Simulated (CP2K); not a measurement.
# NEXAFS of vinylene carbonate from linear-response TDDFT

Wanted: line positions and strengths at the O K edge of vinylene carbonate.

Method: linear-response TDDFT with core-valence separation, all-electron GAPW, in CP2K 2026.2.

## Step 1: Set-up

Bond lengths: O1–C2 1.225 Å, C2–O3 1.392 Å, O3–C4 1.366 Å, C4–C5 1.308 Å, C2–O6 1.392 Å, C5–O6 1.366 Å, C4–H7 1.074 Å, C5–H8 1.074 Å. Angles: O1–C2–O3 122.9°, O1–C2–O6 122.9°, O3–C2–O6 114.2°, C2–O3–C4 100.8°, O3–C4–C5 112.1°, O3–C4–H7 117.2°, C5–C4–H7 130.7°, C4–C5–O6 112.1°, C4–C5–H8 130.7°, O6–C5–H8 117.2°, C2–O6–C5 100.8°.

## Step 2: Relaxing the start structure

The start structure is a rough guess, built from the bonding pattern.

Contents of run.inp:

```
&GLOBAL
  PROJECT mol
  RUN_TYPE GEO_OPT
  PRINT_LEVEL LOW
  PREFERRED_DIAG_LIBRARY SCALAPACK
&END GLOBAL
&MOTION
  &GEO_OPT
    OPTIMIZER BFGS
    MAX_ITER 60
    MAX_FORCE 6.0E-4
    MAX_DR 6.0E-3
    RMS_DR 3.0E-3
  &END GEO_OPT
&END MOTION
&FORCE_EVAL
  &DFT
    BASIS_SET_FILE_NAME BASIS_MOLOPT_UZH
    POTENTIAL_FILE_NAME POTENTIAL_UZH
    CHARGE 0
    &MGRID
      CUTOFF 320
      REL_CUTOFF 40
    &END MGRID
    &SCF
      EPS_SCF 1.0E-6
      MAX_SCF 60
    &END SCF
    &XC
      &XC_FUNCTIONAL PBE
      &END XC_FUNCTIONAL
    &END XC
  &END DFT
  &SUBSYS
    &CELL
      ABC 12 12 12
      PERIODIC XYZ
    &END CELL
    &TOPOLOGY
      &CENTER_COORDINATES
      &END CENTER_COORDINATES
    &END TOPOLOGY
    &COORD
      O     2.439000   -0.011700    0.419400
      C     1.232000   -0.005900    0.211900
      O     0.545600    1.122900   -0.225200
      C    -0.727100    0.633600   -0.303600
      C    -0.792700   -0.626300    0.042300
      O     0.428500   -1.127600    0.392700
      H    -1.494800    1.312200   -0.627000
      H    -1.630500   -1.297200    0.089500
    &END COORD
    &KIND O
      BASIS_SET TZV2P-MOLOPT-PBE-GTH-q6
      POTENTIAL GTH-PBE-q6
    &END KIND
    &KIND C
      BASIS_SET TZV2P-MOLOPT-PBE-GTH-q4
      POTENTIAL GTH-PBE-q4
    &END KIND
    &KIND H
      BASIS_SET TZV2P-MOLOPT-PBE-GTH-q1
      POTENTIAL GTH-PBE-q1
    &END KIND
  &END SUBSYS
&END FORCE_EVAL
```

Run with:

```console
$ OMP_NUM_THREADS=2 cp2k.psmp -i run.inp -o run.out
```

Numbers of over 12 decimals in the logs are rounded to 6 here.

Output:

```text
 [... set-up and first SCF ...]
    17 DIIS/Diag.  0.19E-05    1.0     0.00000079       -66.2847366097 -1.66E-12
  *** SCF run converged in    17 steps ***
  Electronic density on regular grids:        -31.9999999894        0.0000000106
  Core density on regular grids:               31.9999999985       -0.0000000015
  Total charge density on r-space grids:        0.0000000091
  Total charge density g-space grids:           0.0000000091
  Overlap energy of the core charge distribution:               2.87446e-06
[...]
Total charge density on r-space grids:        0.0000000971
  Total charge density g-space grids:           0.0000000971
  Overlap energy of the core charge distribution:               2.22549e-06
  Self energy of the core charge distribution:               -167.432759
  Core Hamiltonian energy:                                     48.962915
  Hartree energy:                                              68.558122
  Exchange-correlation energy:                                -16.384485
  Total energy:                                               -66.296205
 ENERGY| Total FORCE_EVAL ( QS ) energy [hartree]            -66.296205
```

Wall time 4 min (2 threads of Arm Neoverse V2, shared host); peak memory 0.98 GiB.

The optimisation converged. Bond lengths (Å): O1–C2 1.202, C2–O3 1.389, C2–O6 1.386, O3–C4 1.392, C4–C5 1.336, C5–O6 1.393, C–H 1.082.

## Step 3: O K edge, PBEh(45%), aug-cc-pVDZ

One atom of each bonding pattern is excited: O1 (bonded to C) and O3 (bonded to 2 C), counted 2 times.

Contents of run.inp:

```
&GLOBAL
  PROJECT mol
  RUN_TYPE ENERGY
  PRINT_LEVEL LOW
  PREFERRED_DIAG_LIBRARY SCALAPACK
&END GLOBAL
&FORCE_EVAL
  &DFT
    BASIS_SET_FILE_NAME EMSL_BASIS_SETS
    POTENTIAL_FILE_NAME POTENTIAL
    AUTO_BASIS RI_XAS MEDIUM
    CHARGE 0
    &MGRID
      CUTOFF 300
      REL_CUTOFF 50
      NGRIDS 5
    &END MGRID
    &QS
      METHOD GAPW
    &END QS
    &POISSON
      PERIODIC NONE
      PSOLVER WAVELET
    &END POISSON
    &SCF
      SCF_GUESS ATOMIC
      EPS_SCF 1.0E-07
      MAX_SCF 60
    &END SCF
    &XC
      &XC_FUNCTIONAL
        &HYB_GGA_XC_PBEH
          _BETA 0.45
        &END HYB_GGA_XC_PBEH
      &END XC_FUNCTIONAL
      &HF
        FRACTION 0.45
        &MEMORY
          MAX_MEMORY 3600
        &END MEMORY
      &END HF
    &END XC
    &XAS_TDP
      &DONOR_STATES
        DEFINE_EXCITED BY_INDEX
        ATOM_LIST 1 3
        STATE_TYPES 1s 1s
        N_SEARCH 6
        LOCALIZE
      &END DONOR_STATES
      TAMM_DANCOFF T
      N_EXCITED 30
      GRID O 150 200
      &KERNEL
        RI_REGION 3
        &XC_FUNCTIONAL
          &HYB_GGA_XC_PBEH
            _BETA 0.45
          &END HYB_GGA_XC_PBEH
        &END XC_FUNCTIONAL
        &EXACT_EXCHANGE
          FRACTION 0.45
        &END EXACT_EXCHANGE
      &END KERNEL
    &END XAS_TDP
    &LOCALIZE
    &END LOCALIZE
  &END DFT
  &SUBSYS
    &CELL
      ABC 13 13 13
      PERIODIC NONE
    &END CELL
    &TOPOLOGY
      &CENTER_COORDINATES
      &END CENTER_COORDINATES
    &END TOPOLOGY
    &COORD
      O     2.490224    0.003811    0.390245
      C     1.302421    0.003461    0.205797
      O     0.538478    1.076288   -0.233965
      C    -0.780176    0.639155   -0.314941
      C    -0.836421   -0.642600    0.059080
      O     0.446210   -1.071069    0.391785
      H    -1.521857    1.353205   -0.646258
      H    -1.638879   -1.362250    0.148256
    &END COORD
    &KIND O
      BASIS_SET aug-cc-pVDZ
      POTENTIAL ALL
    &END KIND
    &KIND C
      BASIS_SET aug-cc-pVDZ
      POTENTIAL ALL
    &END KIND
    &KIND H
      BASIS_SET aug-cc-pVDZ
      POTENTIAL ALL
    &END KIND
  &END SUBSYS
&END FORCE_EVAL
```

Output:

```text
[banner, memory and clock lines left out]
 [... set-up lines ...]
 [... banner ...]
 TOTAL NUMBERS AND MAXIMUM NUMBERS
  Total number of            - Atomic kinds:                                   3
                             - Atoms:                                          8
                             - Shell sets:                                    58
                             - Shells:                                        64
                             - Primitive Cartesian functions:                116
                             - Cartesian basis functions:                    168
                             - Spherical basis functions:                    156
  Maximum angular momentum of the orbital basis functions:                     2
 SCF PARAMETERS         Density guess:                                    ATOMIC
                        max_scf:                                              60
                        max_scf_history:                                       0
                        max_diis:                                              4
                        eps_scf:                                        1.00E-07
                        eps_scf_history:                                0.00E+00
                        eps_diis:                                       1.00E-01
                        eps_eigval:                                     1.00E-05
                        level_shift [a.u.]:                             0.000000
                        Mixing method:                           DIRECT_P_MIXING
                        No outer SCF
 Extrapolation method: initial_guess
 Number of electrons:                                                         44
 Number of occupied orbitals:                                                 22
 Number of molecular orbitals:                                                22
 Number of orbital functions:                                                156
 Number of independent orbital functions:                                    156
 SCF WAVEFUNCTION OPTIMIZATION
  Step     Update method      Time    Convergence         Total energy    Change
     1 P_Mix/Diag. 0.40E+00    8.2     0.40118576      -342.4779923325 -3.42E+02
     2 P_Mix/Diag. 0.40E+00    2.4     0.22288864      -341.6434056922  8.35E-01
     3 P_Mix/Diag. 0.40E+00    2.4     0.13753934      -341.2585974104  3.85E-01
     4 P_Mix/Diag. 0.40E+00    2.3     0.09183538      -341.0714666596  1.87E-01
     5 DIIS/Diag.  0.84E-02    2.3     0.07115699      -340.9754532767  9.60E-02
     6 DIIS/Diag.  0.37E-02    2.4     0.00038406      -340.8555819687  1.20E-01
     7 DIIS/Diag.  0.35E-02    2.3     0.00192059      -340.8555872016 -5.23E-06
     8 DIIS/Diag.  0.47E-02    2.3     0.00807898      -340.8555424490  4.48E-05
     9 DIIS/Diag.  0.89E-03    2.3     0.00043056      -340.8556401771 -9.77E-05
    10 DIIS/Diag.  0.48E-03    2.4     0.00025788      -340.8556405973 -4.20E-07
    11 DIIS/Diag.  0.19E-03    2.4     0.00006692      -340.8556406861 -8.88E-08
    12 DIIS/Diag.  0.73E-04    2.4     0.00004100      -340.8556407008 -1.47E-08
    13 DIIS/Diag.  0.32E-04    2.3     0.00001644      -340.8556407059 -5.04E-09
    14 DIIS/Diag.  0.16E-04    2.3     0.00000713      -340.8556407063 -4.63E-10
    15 DIIS/Diag.  0.72E-05    2.4     0.00000284      -340.8556407066 -2.25E-10
    16 DIIS/Diag.  0.36E-05    2.5     0.00000178      -340.8556407066 -3.56E-11
    17 DIIS/Diag.  0.19E-05    2.4     0.00000093      -340.8556407066 -7.56E-12
    18 DIIS/Diag.  0.12E-05    2.3     0.00000051      -340.8556407066 -9.09E-13
    19 DIIS/Diag.  0.17E-06    2.3     0.00000011      -340.8556407066 -4.55E-13
    20 DIIS/Diag.  0.15E-06    2.3     0.00000005      -340.8556407066  1.14E-13
  *** SCF run converged in    20 steps ***
  Electronic density on regular grids:        -32.8920114532       11.1079885468
  Core density on regular grids:               44.0000000000        0.0000000000
  Hard and soft densities (Lebedev):         -201.7327550151     -190.6247658336
  Total Rho_soft + Rho1_hard - Rho1_soft      -44.0000006347
  Total charge density (r-space):              -0.0000006347
  Total Rho_soft + Rho0_soft (g-space):        -0.0000007173
  Overlap energy of the core charge distribution:               8.93273e-06
  Self energy of the core charge distribution:               -308.889548
  Core Hamiltonian energy:                                    -40.698835
  Hartree energy:                                             100.254416
  Exchange-correlation energy:                                -10.006735
  Hartree-Fock Exchange energy:                               -18.389006
  GAPW| Exc from hard and soft atomic rho1:                   -13.962612
  GAPW| local Eh = 1 center integrals:                        -49.163329
  Total energy:                                              -340.855641
  !===========================================================================!
  !                              XAS TDP                                      !
  !    Starting TDDFPT driven X-rays absorption spectroscopy calculations     !
  !===========================================================================!
  # Create and initialize the XAS_TDP environment
 LOCALIZE| The spread relative to a set of orbitals is computed
 LOCALIZE| Orbitals to be localized: Those with index between          1 and        6
 LOCALIZE| Spread defined by the Berry phase operator
 LOCALIZE| Optimal unitary transformation generated by Jacobi algorithm
  XAS_TDP| Reference calculation: Restricted Closed-Shell Kohn-Sham
  XAS_TDP| Tamm-Dancoff Approximation (TDA): On
  XAS_TDP| Transition Dipole Representation: VELOCITY
  XAS_TDP| EPS_PGF_XAS: 1.0E-05 (= EPS_PGF_ORB)
  XAS_TDP| EPS_FILTER: 1.0E-10
  XAS_TDP| Radial Grid(s) Info: Kind,  na,  nr
                                   O, 150, 200
  XAS_TDP| RI Region's Radius:  3.00 Ang
  XAS_TDP| XC Kernel Functional(s) used for the kernel:
 [... set-up lines ...]
  XAS_TDP| Exact Exchange Kernel: Yes
  EXACT_EXCHANGE| Scale: 0.450
  EXACT_EXCHANGE| Potential : Coulomb
  EXACT_EXCHANGE| EPS_SCREENING: 1.0E-08
  XAS_TDP| Overlap matrix occupation:  1.00
  # Localizing core orbitals for better identification
    Spread Functional     sum_in -w_i ln(|z_in|^2)    sum_in w_i(1-|z_in|^2)
                          sum_in w_i(1-|z_in|^2)/n
    Initial Spread (Berry) :                 4.9402407875        4.7694127970
                                             0.7949021328
    Localization by iterative Jacobi rotation
    Localization  for spin   1 converged in      2 iterations
    Spread Functional     sum_in -w_i ln(|z_in|^2)    sum_in w_i(1-|z_in|^2)
                          sum_in w_i(1-|z_in|^2)/n
    Total Spread (Berry) :                   0.4556697157        0.4552596921
                                             0.0758766154
  # Diagonalize localized MOs wrt the KS matrix in the subspace of each excited
    atom for better donor state identification.
  # Assign the relevant subset of the    6  lowest energy MOs to excited atoms
                    Associated    Associated        Distance to   MO spread (Ang^2)
  Spin  MO index    atom index     atom kind    MO center (Ang)   -w_i ln(|z_ij|^2)
     1         1             3             O          1.220E-04           1.498E-02
     1         3             1             O          1.400E-04           1.498E-02
  # Integrating the xc kernel on the atomic grids ...
      Excited atom, natoms in RI_REGION:
                 1                    4
                 3                    7
  # Computing the RI 3-center Coulomb integrals ...
  # Computing the RI 3-center Exchange integrals for batch    1(/   1) of 2 atoms of kind: O
  # Start of calculations for donor state of type 1s for atom   1 of kind O
    The following localized MO(s) have been associated with the donor state(s)
    based on the overlap with the components of a minimal STO basis:
                                             Spin   MO index     overlap(sum)
                                                1          3          0.99604
    The next best overlap for spin 1 is 0.00000 for MO with index    1
    Mulliken population analysis retricted to the associated MO(s) yields:
                                                  Spin  MO index     charge
                                                     1         3      0.996
    Calculations done:
    First singlet XAS excitation energy (eV):                528.278037
  # Start of calculations for donor state of type 1s for atom   3 of kind O
    The following localized MO(s) have been associated with the donor state(s)
    based on the overlap with the components of a minimal STO basis:
                                             Spin   MO index     overlap(sum)
                                                1          1          0.99608
    The next best overlap for spin 1 is 0.00000 for MO with index    1
    Mulliken population analysis retricted to the associated MO(s) yields:
                                                  Spin  MO index     charge
                                                     1         1      0.996
    Calculations done:
    First singlet XAS excitation energy (eV):                531.792309
  !===========================================================================!
  !     End of TDDFPT driven X-rays absorption spectroscopy calculations      !
  !===========================================================================!
 ENERGY| Total FORCE_EVAL ( QS ) energy [hartree]           -340.855641
```

The job ended after 62 s (2 threads; peak memory 1.6 GiB; 1.7 min of CPU time).

156 basis functions. The leading line of an atom is its first one with 35 % of the strongest within 2.5 eV of its lowest line over the strength cut. The first lines with a strength over 0.0015, states within 0.01 eV together:

| atom | energy (eV) | states | strength, one atom |
| --- | --- | --- | --- |
| O1 (bonded to C) | 528.28 | 1 | 0.0382 |
|  | 531.55 | 1 | 0.0025 |
|  | 533.31 | 1 | 0.0059 |
|  | 533.38 | 1 | 0.0081 |
|  | 534.80 | 1 | 0.0054 |
|  | 535.07 | 1 | 0.0024 |
|  | 535.18 | 1 | 0.0035 |
| O3 (bonded to 2 C), 2 alike | 531.79 | 1 | 0.0249 |
|  | 533.14 | 1 | 0.0144 |
|  | 533.98 | 1 | 0.0279 |
|  | 534.34 | 1 | 0.0202 |
|  | 534.85 | 1 | 0.0018 |
|  | 535.74 | 1 | 0.0122 |
|  | 536.03 | 1 | 0.0033 |

On this uncorrected scale the thresholds (GW2X ionisation energy less its shift, from the run below) lie at O1 533.3 and O3 535.8 eV; lines above them are discretised continuum.

Broadened with Gaussians of full width 0.5 eV, alike atoms added (oscillator strength per eV; rows of zeros left out):

| E (eV) | sum | O1 | O3 |
| --- | --- | --- | --- |
| 527.75 | 0.003 | 0.003 | 0.000 |
| 528.00 | 0.031 | 0.031 | 0.000 |
| 528.25 | 0.071 | 0.071 | 0.000 |
| 528.50 | 0.042 | 0.042 | 0.000 |
| 528.75 | 0.006 | 0.006 | 0.000 |
| 531.25 | 0.005 | 0.002 | 0.004 |
| 531.50 | 0.041 | 0.004 | 0.037 |
| 531.75 | 0.094 | 0.003 | 0.091 |
| 532.00 | 0.059 | 0.001 | 0.058 |
| 532.25 | 0.011 | 0.001 | 0.009 |
| 532.50 | 0.003 | 0.002 | 0.001 |
| 532.75 | 0.013 | 0.002 | 0.010 |
| 533.00 | 0.053 | 0.009 | 0.045 |
| 533.25 | 0.073 | 0.024 | 0.049 |
| 533.50 | 0.043 | 0.021 | 0.022 |
| 533.75 | 0.066 | 0.006 | 0.060 |
| 534.00 | 0.128 | 0.002 | 0.125 |
| 534.25 | 0.120 | 0.003 | 0.117 |
| 534.50 | 0.071 | 0.007 | 0.064 |
| 534.75 | 0.033 | 0.015 | 0.018 |
| 535.00 | 0.022 | 0.016 | 0.006 |
| 535.25 | 0.016 | 0.011 | 0.005 |
| 535.50 | 0.031 | 0.006 | 0.025 |
| 535.75 | 0.068 | 0.016 | 0.052 |
| 536.00 | 0.063 | 0.023 | 0.040 |
| 536.25 | 0.031 | 0.009 | 0.021 |
| 536.50 | 0.021 | 0.004 | 0.016 |
| 536.75 | 0.021 | 0.012 | 0.009 |
| 537.00 | 0.014 | 0.010 | 0.003 |
| 537.25 | 0.006 | 0.003 | 0.004 |
| 537.50 | 0.005 | 0.002 | 0.003 |
| 537.75 | 0.011 | 0.010 | 0.001 |
| 538.00 | 0.017 | 0.014 | 0.003 |
| 538.25 | 0.017 | 0.011 | 0.006 |
| 538.50 | 0.014 | 0.006 | 0.009 |
| 538.75 | 0.022 | 0.004 | 0.018 |
| 539.00 | 0.031 | 0.007 | 0.024 |
| 539.25 | 0.020 | 0.009 | 0.011 |

## Step 4: GW2X correction, O K edge

Changed: GW2X switched on. The orbitals of the earlier run with this functional and basis are copied in, so most of the SCF is skipped.

Changes to run.inp since step 3:

```diff
@@ -25,3 +25,3 @@
     &SCF
-      SCF_GUESS ATOMIC
+      SCF_GUESS RESTART
       EPS_SCF 1.0E-07
@@ -64,2 +64,4 @@
       &END KERNEL
+      &GW2X
+      &END GW2X
     &END XAS_TDP
```

Output:

```text
 [... SCF ...]
 Total energy:                                              -340.855641
 [...]
  # Start of calculations for donor state of type 1s for atom   1 of kind O
    The following localized MO(s) have been associated with the donor state(s)
    based on the overlap with the components of a minimal STO basis:
                                             Spin   MO index     overlap(sum)
                                                1          3          0.99604
    The next best overlap for spin 1 is 0.00000 for MO with index    1
    Mulliken population analysis retricted to the associated MO(s) yields:
                                                  Spin  MO index     charge
                                                     1         3      0.996
    - GW2X correction for donor MO with spin  1 and MO index    3:
                             iteration                convergence (eV)
                                     1                       16.535249
                                     2                        4.771347
                                     3                        0.134243
                                     4                        0.000086
      Final GW2X shift for this donor MO (eV):   5.081340
    Calculations done:
    First singlet XAS excitation energy (eV):                533.359380
    Ionization potentials for XPS (GW2X):                    538.428669
  # Start of calculations for donor state of type 1s for atom   3 of kind O
    The following localized MO(s) have been associated with the donor state(s)
    based on the overlap with the components of a minimal STO basis:
                                             Spin   MO index     overlap(sum)
                                                1          1          0.99608
    The next best overlap for spin 1 is 0.00000 for MO with index    1
    Mulliken population analysis retricted to the associated MO(s) yields:
                                                  Spin  MO index     charge
                                                     1         1      0.996
    - GW2X correction for donor MO with spin  1 and MO index    1:
                             iteration                convergence (eV)
                                     1                       17.099398
                                     2                        4.587824
                                     3                        0.116055
                                     4                        0.000062
      Final GW2X shift for this donor MO (eV):   4.710215
    Calculations done:
    First singlet XAS excitation energy (eV):                536.502520
    Ionization potentials for XPS (GW2X):                    540.473948
  !===========================================================================!
  !     End of TDDFPT driven X-rays absorption spectroscopy calculations      !
  !===========================================================================!
 ENERGY| Total FORCE_EVAL ( QS ) energy [hartree]           -339.361745
```

The job ended after 19 s (2 threads; peak memory 1.6 GiB).

The closing ENERGY line (-339.362 Ha) differs from the SCF total energy (-340.856 Ha); it is printed after the GW2X step and isn't used here.

Against PBEh(45%) in aug-cc-pVDZ, the leading lines move by +5.08 eV (O1, to 533.36) and +4.71 eV (O3, to 536.50).

| atom | GW2X shift (eV) | core ionisation energy (eV) | leading line (eV) | term value (eV) |
| --- | --- | --- | --- | --- |
| O1 | 5.08 | 538.43 | 533.36 | 5.07 |
| O3 | 4.71 | 540.47 | 536.50 | 3.97 |

(Part 1 of 2 ends here.)

[Banner, clock and machine lines of the logs are left out without a mark of their own.]

[Logs are printed without paths, hosts, clocks, repeated set-up lines and the standing remarks that a program may print on its own settings, such as how far it seeks lower states.]

[Hosts, paths, dates, database ids (printed as entryN), source tags and the programs' standing remarks are cut or masked in the printed files.]
